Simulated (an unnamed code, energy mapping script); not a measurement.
# MnBr2 monolayer: exchange couplings from total energies (0.5 holes a magnetic atom)

Aim: the exchange couplings of MnBr2 monolayer from the energies of a few collinear orders, and the ordering temperature that they give.

Program: the unnamed code. Level of theory: LDA with U = 2.4 eV on Mn d, ortho-atomic projectors; plane waves, U on orthogonalised atomic orbitals unless named otherwise, collinear spin, no spin–orbit coupling. Results are calculated unless marked as measured.

## Step 1: The starting structure

The cell holds 3 atoms: 1 Mn and 2 Br. Cell: a = 3.820 Å, b = 3.820 Å, c = 18.095 Å, α = 90.0°, β = 90.0°, γ = 120.0°. It derives from MnBr2. one layer cut from the bulk crystal, unrelaxed, 15 A of vacuum. Vacuum lies along c.

This cell differs from the given one by: 0.5 holes a magnetic atom. The charge is balanced by a uniform background.

A Hubbard U penalises fractional filling of the shell. It raises the cost of virtual hops to the neighbours, so couplings that rest on such hops usually weaken.

## Step 2: A run to fix the orbital filling

A corrected shell can settle in several orbital fillings. One parallel run, with an occupation width a fifth wider than the orders use, therefore is to supply the occupation matrices. All orders start from them.

input.yaml

```yaml
crystal:
  lattice:
    - [3.819999975, 0.0, 0.0]
    - [-1.909999988, 3.308217021, 0.0]
    - [0.0, 0.0, 18.095]
  atoms:
    - { symbol: Mn, position: [0.0, 0.0, 0.5], spin: 4.5 }
    - { symbol: Br, position: [0.666666667, 0.333333333, 0.585521] }
    - { symbol: Br, position: [0.333333333, 0.666666667, 0.414479] }
magnetization:
  spin_polarized: true
total_charge: 0.5
kpoints:
  mp_grid: { grid: [10, 10, 1] }
hamiltonian:
  xc: lda
  hubbard:
    sites: [{ species: Mn, l: d, u_eff: 2.4 }]
    projectors: ortho-atomic
scf:
  occupations: { method: fermi_dirac, width: 0.084 }
output:
  eigenvalues: true
```

Started as:

```
$ dft run input.yaml --threads 4 --pin off --max-ram 8192MiB --backend cpu --events-out ev --progress --plain --runs-dir out
```

Numbers of over 12 decimals in the logs are rounded to 6 here.

Log:

```text
Engine: dft, aarch64-unknown-linux-gnu
Pseudopotentials: kind: paw
Pseudopotential: Mn, paw, valence charge 15, recommended cutoff 420 eV (normal), Mn.paw
Pseudopotential: Br, paw, valence charge 7, recommended cutoff 420 eV (normal), Br.paw
Functional definition: SPW92
  exchange = slater_x
  correlation = pw_c
Crystal: 3 atoms, lattice volume = 228.674 Å³
Basis set: ecut = 420 eV, 4429 PW (Γ)
Bands: 21, of which v1, the nominal top of the filled ones, is band 14 counted from 1 (13 counted from 0)
Symmetry: 12 space group operations
Space group: P-3m1 (ITA 164), of the structure as read, at distance tolerance 6.1e-5 Å
Magnetic group: BNS 164.85 (UNI 1315), of the structure as read, at distance tolerance 6.1e-5 Å
k-points: 14 of 100
Non-local potential: Mn, projectors of the file, l = 0: 3, l = 1: 2, l = 2: 3, l = 3: 1
Non-local potential: Br, projectors of the file, l = 0: 2, l = 1: 2, l = 2: 2
PAW form: soft (Blöchl's): semilocal exchange-correlation on the pseudo side does not see the compensation charge
PAW frozen core: Mn, regenerated for the run's functional, and the local potential with it (the file was generated under x = pbe(κ = 0.804, μ = 0.219515), c = pbe(β = 0.066725))
PAW frozen core: Br, regenerated for the run's functional, and the local potential with it (the file was generated under x = pbe(κ = 0.804, μ = 0.219515), c = pbe(β = 0.066725))
PAW one-centre angular grid: Mn, 590 points (default); XC on 64 Gauss nodes
PAW one-centre angular grid: Br, 110 points (default); XC on 64 Gauss nodes
Initial density: superposition of atomic densities (neutral atoms scaled as one to the charged cell's electrons: chi_scale 0, normalization atom)
Starting moments: Σ|m| = 4.5 μB on 1 of 3 sites
Initial wavefunctions: pseudopotential atomic-orbital guess
Functional: x = slater, c = lda
SCF iter   1: F=—  HF=-9231.191944 eV  |F-HF|=—  |Δ(HF+E_count)|=         —  Δρ=1.17e-1 (↑3.58e-2 ↓1.17e-1)  dr2=7.46e1  dr2_m=3.86e0  M=2.249 μB ∫|m|=2.522 μB  β_m=0.30  ethr=3.10e-3  ⟨swp⟩=13.5  Hψ=4859  notcnv=0
preconditioner: auto → none  [metal: Δε(μ)=0.015 eV  Ē_g=9.842 eV  σ=0.084 eV  W_gap=0.04  n_scr=16 (ndim 8)  ℏωp=11.1 eV  f_vac=0.632  D(μ)=8.08/eV (n_scr^D=68)  sad-step TF]
SCF iter   2: F=—  HF=-9229.459442 eV  |F-HF|=—  |Δ(HF+E_count)|=    1.73e0  Δρ=3.59e-2 (↑2.90e-2 ↓3.59e-2)  dr2=8.37e0  dr2_m=2.07e-1  M=4.500 μB ∫|m|=4.501 μB  β_m=1.00  ethr=3.10e-3  ⟨swp⟩=4.4  Hψ=1844  notcnv=0
SCF iter   3: F=—  HF=-9227.739367 eV  |F-HF|=—  |Δ(HF+E_count)|=    1.72e0  Δρ=2.08e-2 (↑9.28e-3 ↓2.08e-2)  dr2=2.40e0  dr2_m=8.43e-2  M=4.500 μB ∫|m|=4.620 μB  β_m=1.00  ethr=3.10e-3  ⟨swp⟩=3.7  Hψ=1563  notcnv=0  defer=36
[...]
iter 12 did not close the SCF: its close was put off for the exchange–correlation potential of the local minority spin (scf_convergence_deferred on its scf_iter line)
SCF iter  12: F=-9227.470863 eV  HF=-9227.470863 eV  |F-HF|=9.18e-9  |Δ(HF+E_count)|=   1.47e-7  Δρ=3.43e-6 (↑3.43e-6 ↓2.80e-6)  dr2=7.67e-9  dr2_m=1.44e-8  M=4.500 μB ∫|m|=4.713 μB  β_m=0.73  ethr=3.51e-10  ⟨swp⟩=9.9  Hψ=3111  notcnv=0
iter 13 met the thresholds in force, and the SCF goes on: an eigenvalue changes by 2.10 meV, over its tolerance of 1.00 meV (output.eigenvalues, Limitations)
SCF iter  13: F=-9227.470863 eV  HF=-9227.470863 eV  |F-HF|=1.27e-10  |Δ(HF+E_count)|=   1.34e-8  Δρ=5.92e-7 (↑5.92e-7 ↓3.92e-7)  dr2=4.16e-10  dr2_m=3.88e-10  M=4.500 μB ∫|m|=4.713 μB  β_m=0.78  ethr=2.69e-11  ⟨swp⟩=1.0  Hψ=1789  notcnv=0
SCF iter  14: F=-9227.470863 eV  HF=-9227.470863 eV  |F-HF|=3.27e-11  |Δ(HF+E_count)|=  3.24e-10  Δρ=1.40e-7 (↑1.40e-7 ↓9.93e-8)  dr2=4.98e-11  dr2_m=1.77e-11  M=4.500 μB ∫|m|=4.713 μB  ethr=1.46e-12  ⟨swp⟩=1.1  Hψ=1767  notcnv=0
SCF 1 converged in 14 iterations: F = -9227.470863 eV  dr2 = 4.98e-11
[...]
SCF converged after 14 iterations
an eigenvalue changed by more than its tolerance at an iteration that met the thresholds in force, so the SCF went on 1 time: the last check found none over its tolerance
Magnetization: 4.5000 μB (16.5000 up, 12.0000 down)
Absolute magnetization: 4.7122 μB (∫|ρ↑−ρ↓|, with the PAW one-centre terms)
Spin contamination: 0.2114 ħ² per cell (⟨S²⟩ above its minimum at these occupations)
Per-site moments (μB) at R_I (Å): [(4.339765, 1.111372), (-0.047055, 1.111372), (-0.047055, 1.111372)]
Free energy (F): -9227.470863 eV
Harris-Foulkes:  -9227.470863 eV  (|F-HF|=3.27e-11)
Internal energy: -9227.405090 eV  (E = F + TS)
E sigma→0 (E₀):  -9227.437976 eV
Entropy (-TS):   -0.065773 eV (-21.924 meV/atom)
Fermi energy:    -7.266472 eV
--- Per-component energies (eV) ---
  E_band       = -744.782690
  E_kinetic    = 557.464548
  E_local      = -13701.562513  (includes V_loc(G=0)·N_el)
  E_nonlocal   = 398.014758
  E_hartree    = 6339.964108
  E_xc         = -625.443532
  E_vxc        = -342.351469  (∫ρ·V_xc dr)
  E_hubbard    = 0.538342  (on-site DFT+U / exact-exchange correction)
  E_vhub       = -5.270553  (the Hubbard potential's part of the band-sum identity)
  E_paw        = -5569.499966  (= ΣΔE_a)
  E_vpaw       = -331.006226  (= ΣTr[D̂ρ^β])
  E_aug_tail   = -0.000011  (compensation charges beyond the density's cutoff)
  E_ewald      = 3372.322200
  E_core_change = 0.796976  (= ΣΔE_core)
  E_smearing   = -0.065773  (= −TS)
  E_closure    = -0.000000  (closes the sum)
  E_deformation_potential = 1.946622  (in the stress; not in F)
  Σ components = -9227.470863   (vs F -9227.470863, Δ=0.00e0)
--- Band table (eV; the first three rows and the last of 28) ---
  k-point 0 ↑: bands = [... 10 lower, -10.6618, -9.7838, -8.3627, -8.0133, -8.0133, -7.0523, -7.0523, -3.1683, ... 3 higher]
  k-point 1 ↑: bands = [... 10 lower, -10.6847, -9.8782, -8.3089, -8.2573, -8.0803, -7.3606, -7.0956, -2.8233, ... 3 higher]
  k-point 2 ↑: bands = [... 10 lower, -10.7181, -10.1054, -8.7587, -8.3791, -8.2923, -7.7300, -7.1698, -2.2295, ... 3 higher]
  k-point 13 ↓: bands = [... 10 lower, -8.9601, -8.8137, -4.3789, -4.2733, -4.2254, -3.9263, -3.8374, -0.9710, ... 3 higher]
Occupation matrices written to <dir>
```

Elapsed: 4.3 s, on 4 threads of Arm Neoverse V1, shared host; peak memory 0.55 GiB; 15 s of CPU time.

This step gave:

* final state: ferromagnetic
* electrons in the corrected shells: 5.289 e
* largest moment: 4.34 μB

## Step 3: Parallel start in cell A (6 atoms)

The parallel order is the zero of energy for this cell and mesh.

input.yaml

```yaml
crystal:
  lattice:
    - [3.819999975, 0.0, 0.0]
    - [-3.819999976, 6.616434042, 0.0]
    - [0.0, 0.0, 18.095]
  atoms:
    - { symbol: Mn, position: [0.0, 0.0, 0.5], spin: 4.5 }
    - { symbol: Mn, position: [0.0, 0.5, 0.5], spin: 4.5 }
    - { symbol: Br, position: [0.666666667, 0.166666666, 0.585521] }
    - { symbol: Br, position: [0.666666667, 0.666666667, 0.585521] }
    - { symbol: Br, position: [0.333333333, 0.333333334, 0.414479] }
    - { symbol: Br, position: [0.333333333, 0.833333333, 0.414479] }
magnetization:
  spin_polarized: true
total_charge: 1.0
kpoints:
  mp_grid: { grid: [10, 5, 1] }
hamiltonian:
  xc: lda
  hubbard:
    sites:
      - { species: Mn, l: d, u_eff: 2.4 }
      - { site: 0, l: d, u_eff: 2.4, starting_ns: [{ spin: up, occupation_matrix: mn1_major }, { spin: down, occupation_matrix: mn1_minor }] }
      - { site: 1, l: d, u_eff: 2.4, starting_ns: [{ spin: up, occupation_matrix: mn1_major }, { spin: down, occupation_matrix: mn1_minor }] }
    projectors: ortho-atomic
    occupation_matrices:
      mn1_major:
        matrix:
          - [0.998, 0.0, 0.0, 0.0, 0.0]
          - [0.0, 0.966, 0.0, 0.0, 0.022]
          - [0.0, 0.0, 0.966, 0.022, 0.0]
          - [0.0, 0.0, 0.022, 0.981, 0.0]
          - [0.0, 0.022, 0.0, 0.0, 0.981]
      mn1_minor:
        matrix:
          - [0.03, 0.0, 0.0, 0.0, 0.0]
          - [0.0, 0.109, 0.0, 0.0, -0.059]
          - [0.0, 0.0, 0.109, -0.059, 0.0]
          - [0.0, 0.0, -0.059, 0.074, 0.0]
          - [0.0, -0.059, 0.0, 0.0, 0.074]
scf:
  occupations: { method: fermi_dirac, width: 0.07 }
output:
  eigenvalues: true
```

Log:

```text
[...]
Crystal: 6 atoms, lattice volume = 457.347 Å³
Basis set: ecut = 420 eV, 8903 PW (Γ)
Bands: 40, of which v1, the nominal top of the filled ones, is band 29 counted from 1 (28 counted from 0)
Symmetry: 8 space group operations
[...]
k-points: 18 of 50
[...]
Starting moments: Σ|m| = 9 μB on 2 of 6 sites
[...]
SCF iter   1: F=—  HF=-18462.653378 eV  |F-HF|=—  |Δ(HF+E_count)|=         —  Δρ=1.18e-1 (↑3.58e-2 ↓1.18e-1)  dr2=1.51e2  dr2_m=7.83e0  M=4.639 μB ∫|m|=4.968 μB  β_m=0.30  ethr=3.10e-3  ⟨swp⟩=14.6  Hψ=9700  notcnv=0  defer=29
[...]
SCF iter  14: F=-18454.920632 eV  HF=-18454.920632 eV  |F-HF|=3.27e-11  |Δ(HF+E_count)|=  1.42e-10  Δρ=1.16e-7 (↑7.58e-8 ↓1.16e-7)  dr2=7.30e-11  dr2_m=2.62e-11  M=9.000 μB ∫|m|=9.433 μB  ethr=1.39e-12  ⟨swp⟩=1.0  Hψ=4005  notcnv=0
SCF 1 converged in 14 iterations: F = -18454.920632 eV  dr2 = 7.30e-11
[...]
SCF converged after 14 iterations
[...]
Magnetization: 9.0000 μB (33.0000 up, 24.0000 down)
Absolute magnetization: 9.4309 μB (∫|ρ↑−ρ↓|, with the PAW one-centre terms)
[...]
Per-site moments (μB) at R_I (Å): [(4.340090, 1.111372), (4.340090, 1.111372), (-0.047493, 1.111372), (-0.047493, 1.111372), (-0.047493, 1.111372), (-0.047493, 1.111372)]
Free energy (F): -18454.920632 eV
[...]
Internal energy: -18454.819583 eV  (E = F + TS)
E sigma→0 (E₀):  -18454.870108 eV
Entropy (-TS):   -0.101048 eV (-16.841 meV/atom)
Fermi energy:    -7.278053 eV
[...]
--- Specified on-site occupations, and those of the state reported ---
  electrons in the specified blocks: 10.5760 specified, 10.5789 found
  site 1 (l=d) ↑: largest change of an orbital's occupation 0.0007; electrons 4.8920 specified, 4.8934 found; spectral distance 0.0010
[...]
site 0 (l=d) ↓: largest change of an orbital's occupation 0.0003; electrons 0.3960 specified, 0.3961 found; spectral distance 0.0005
[...]
--- Band table (eV; the first three rows and the last of 36) ---
  k-point 0 ↑: bands = [... 25 lower, -9.1300, -9.0687, -8.3644, -8.0162, -8.0162, -7.3079, -7.2313, -7.0550, ... 7 higher]
  k-point 1 ↑: bands = [... 25 lower, -9.0085, -8.9291, -8.3107, -8.2600, -8.0832, -7.3814, -7.3632, -7.2287, ... 7 higher]
  k-point 2 ↑: bands = [... 25 lower, -8.7612, -8.7543, -8.6165, -8.3814, -8.2951, -7.7321, -7.5751, -7.2149, ... 7 higher]
  k-point 17 ↓: bands = [... 25 lower, -4.5218, -4.2966, -4.2966, -4.2232, -4.2232, -3.9276, -3.9276, -3.7798, ... 7 higher]
Occupation matrices written to <dir>
```

Elapsed: 22 s, on 4 threads; peak memory 1.1 GiB; 84 s of CPU time.

Spin moment in the sphere by atom:

```csv
atom,spin moment in the sphere (μB)
Mn1,4.34
Mn2,4.34
Br3,-0.05
Br4,-0.05
Br5,-0.05
Br6,-0.05
```

The run ends ferromagnetic.

## Step 4: Order 2: compensated +−, cell A of 6 atoms

This order reverses 4 of the 6 neighbours at 3.82 Å, 4 of the 6 neighbours at 6.62 Å and 0 of the 6 neighbours at 7.64 Å, counted for an average magnetic atom.

Edit input.yaml of step 3 so:

```diff
@@ -7,3 +7,3 @@
     - { symbol: Mn, position: [0.0, 0.0, 0.5], spin: 4.5 }
-    - { symbol: Mn, position: [0.0, 0.5, 0.5], spin: 4.5 }
+    - { symbol: Mn, position: [0.0, 0.5, 0.5], spin: -4.5 }
     - { symbol: Br, position: [0.666666667, 0.166666666, 0.585521] }
@@ -23,3 +23,3 @@
       - { site: 0, l: d, u_eff: 2.4, starting_ns: [{ spin: up, occupation_matrix: mn1_major }, { spin: down, occupation_matrix: mn1_minor }] }
-      - { site: 1, l: d, u_eff: 2.4, starting_ns: [{ spin: up, occupation_matrix: mn1_major }, { spin: down, occupation_matrix: mn1_minor }] }
+      - { site: 1, l: d, u_eff: 2.4, starting_ns: [{ spin: up, occupation_matrix: mn1_minor }, { spin: down, occupation_matrix: mn1_major }] }
     projectors: ortho-atomic
```

Log:

```text
[...]
Crystal: 6 atoms, lattice volume = 457.347 Å³
Basis set: ecut = 420 eV, 8903 PW (Γ)
Bands: 40, of which v1, the nominal top of the filled ones, is band 29 counted from 1 (28 counted from 0)
Symmetry: 4 space group operations
[...]
k-points: 18 of 50
[...]
Starting moments: Σ|m| = 9 μB on 2 of 6 sites
Starting magnetic order: antiferromagnet; a translation exchanges its spin sublattices: spin-degenerate at every k-point
[...]
SCF iter   1: F=—  HF=-18462.911184 eV  |F-HF|=—  |Δ(HF+E_count)|=         —  Δρ=8.33e-2 (↑8.33e-2 ↓8.33e-2)  dr2=1.42e2  dr2_m=6.84e0  M=0.000 μB ∫|m|=5.302 μB  β_m=0.30  ethr=3.10e-3  ⟨swp⟩=15.7  Hψ=9780  notcnv=0  defer=39
[...]
SCF iter  19: F=-18454.905445 eV  HF=-18454.905445 eV  |F-HF|=4.00e-10  |Δ(HF+E_count)|=  8.88e-10  Δρ=1.50e-7 (↑1.12e-7 ↓1.50e-7)  dr2=5.09e-10  dr2_m=2.62e-11  M=0.000 μB ∫|m|=9.415 μB  ethr=9.23e-12  ⟨swp⟩=1.1  Hψ=3797  notcnv=0
SCF 1 converged in 19 iterations: F = -18454.905445 eV  dr2 = 5.09e-10
[...]
SCF converged after 19 iterations
[...]
Magnetization: 0.0000 μB (28.5000 up, 28.5000 down)
Absolute magnetization: 9.4082 μB (∫|ρ↑−ρ↓|, with the PAW one-centre terms)
[...]
Per-site moments (μB) at R_I (Å): [(4.319783, 1.111372), (-4.319783, 1.111372), (-0.00549595, 1.111372), (0.00549826, 1.111372), (0.00549826, 1.111372), (-0.00549595, 1.111372)]
Free energy (F): -18454.905445 eV
[...]
Internal energy: -18454.802534 eV  (E = F + TS)
E sigma→0 (E₀):  -18454.853990 eV
Entropy (-TS):   -0.102911 eV (-17.152 meV/atom)
Fermi energy:    -7.294403 eV
[...]
--- Specified on-site occupations, and those of the state reported ---
  electrons in the specified blocks: 10.5760 specified, 10.5905 found
[...]
--- Band table (eV; the first three rows and the last of 36) ---
  k-point 0 ↑: bands = [... 25 lower, -7.9985, -7.9959, -7.2708, -7.1967, -4.7423, -4.3612, -4.2864, -3.9128, ... 7 higher]
  k-point 1 ↑: bands = [... 25 lower, -8.2772, -8.0963, -7.3725, -7.2382, -4.7445, -4.2916, -4.2823, -3.9239, ... 7 higher]
  k-point 2 ↑: bands = [... 25 lower, -8.3086, -8.3048, -7.6351, -7.1948, -4.7477, -4.3022, -4.2006, -4.0461, ... 7 higher]
  k-point 17 ↓: bands = [... 25 lower, -8.8295, -8.6892, -7.6782, -7.3412, -4.4422, -4.3646, -4.2314, -3.9251, ... 7 higher]
Occupation matrices written to <dir>
```

Wall time 29 s (4 threads); peak memory 1.2 GiB; 1.8 min of CPU time.

Spin moment in the sphere by atom:

```csv
atom,spin moment in the sphere (μB)
Mn1,4.32
Mn2,-4.32
Br3,-0.01
Br4,0.01
Br5,0.01
Br6,-0.01
```

The run ends antiferromagnetic, 8.06 meV a magnetic atom above the parallel order of its cell (energies taken at zero occupation width, not the printed F).

## Step 5: Parallel start in cell B (9 atoms)

The parallel order again, as the reference for this cell.

input.yaml

```yaml
crystal:
  lattice:
    - [-1.0e-09, 6.616434042, 0.0]
    - [-5.729999964, 9.924651063, 0.0]
    - [0.0, 0.0, 18.095]
  atoms:
    - { symbol: Mn, position: [0.0, 0.0, 0.5], spin: 4.5 }
    - { symbol: Mn, position: [0.0, 0.333333333, 0.5], spin: 4.5 }
    - { symbol: Mn, position: [0.0, 0.666666667, 0.5], spin: 4.5 }
    - { symbol: Br, position: [0.666666667, 0.666666666, 0.585521] }
    - { symbol: Br, position: [0.666666667, 0.0, 0.585521] }
    - { symbol: Br, position: [0.666666667, 0.333333333, 0.585521] }
    - { symbol: Br, position: [0.333333333, 0.0, 0.414479] }
    - { symbol: Br, position: [0.333333333, 0.333333334, 0.414479] }
    - { symbol: Br, position: [0.333333333, 0.666666667, 0.414479] }
magnetization:
  spin_polarized: true
total_charge: 1.5
kpoints:
  mp_grid: { grid: [10, 10, 1] }
hamiltonian:
  xc: lda
  hubbard:
    sites:
      - { species: Mn, l: d, u_eff: 2.4 }
      - { site: 0, l: d, u_eff: 2.4, starting_ns: [{ spin: up, occupation_matrix: mn1_major }, { spin: down, occupation_matrix: mn1_minor }] }
      - { site: 1, l: d, u_eff: 2.4, starting_ns: [{ spin: up, occupation_matrix: mn1_major }, { spin: down, occupation_matrix: mn1_minor }] }
      - { site: 2, l: d, u_eff: 2.4, starting_ns: [{ spin: up, occupation_matrix: mn1_major }, { spin: down, occupation_matrix: mn1_minor }] }
    projectors: ortho-atomic
    occupation_matrices:
      mn1_major:
        matrix:
          - [0.998, 0.0, 0.0, 0.0, 0.0]
          - [0.0, 0.966, 0.0, 0.0, 0.022]
          - [0.0, 0.0, 0.966, 0.022, 0.0]
          - [0.0, 0.0, 0.022, 0.981, 0.0]
          - [0.0, 0.022, 0.0, 0.0, 0.981]
      mn1_minor:
        matrix:
          - [0.03, 0.0, 0.0, 0.0, 0.0]
          - [0.0, 0.109, 0.0, 0.0, -0.059]
          - [0.0, 0.0, 0.109, -0.059, 0.0]
          - [0.0, 0.0, -0.059, 0.074, 0.0]
          - [0.0, -0.059, 0.0, 0.0, 0.074]
scf:
  occupations: { method: fermi_dirac, width: 0.07 }
output:
  eigenvalues: true
```

Log:

```text
[...]
Crystal: 9 atoms, lattice volume = 686.021 Å³
Basis set: ecut = 420 eV, 13333 PW (Γ)
Bands: 60, of which v1, the nominal top of the filled ones, is band 43 counted from 1 (42 counted from 0)
Symmetry: 36 space group operations
[...]
k-points: 14 of 100
[...]
Starting moments: Σ|m| = 13.5 μB on 3 of 9 sites
[...]
k-point 1 ↑: bands = [... 39 lower, -9.3651, -9.3583, -9.2574, -8.3420, -8.1082, -8.0411, -7.6562, -7.6347, ... 13 higher]
  k-point 2 ↑: bands = [... 39 lower, -9.2801, -9.2168, -9.0177, -8.3215, -8.2907, -8.1381, -7.7258, -7.6148, ... 13 higher]
  k-point 13 ↓: bands = [... 39 lower, -4.2643, -4.2505, -4.2505, -4.1584, -4.1435, -4.1435, -3.9659, -3.9064, ... 13 higher]
Occupation matrices written to <dir>
[key lines of the parts left out:]
SCF converged after 13 iterations
Magnetization: 13.5000 μB (49.5000 up, 36.0000 down)
Free energy (F): -27682.382634 eV
Fermi energy:    -7.275912 eV
```

Wall time 41 s (4 threads); peak memory 1.9 GiB.

The run ends ferromagnetic. For each magnetic atom its energy differs from the parallel run of the first cell by -0.90 meV, an error that one common reference would have brought in.

[end of part 1 of 2]

[Logs and program files are shortened in this print: banners, set-up blocks, solver, clock and traceback lines can be left out without a mark of their own.]

[Logs are printed without paths, hosts, clocks, repeated set-up lines and the standing remarks that a program may print on its own settings, such as how far it seeks lower states.]

[Hosts, paths, dates, database ids (printed as entryN), source tags and the programs' standing remarks are cut or masked in the printed files.]

[Where a cell is said to come from a database of computed structures, the database is the Materials Project.]
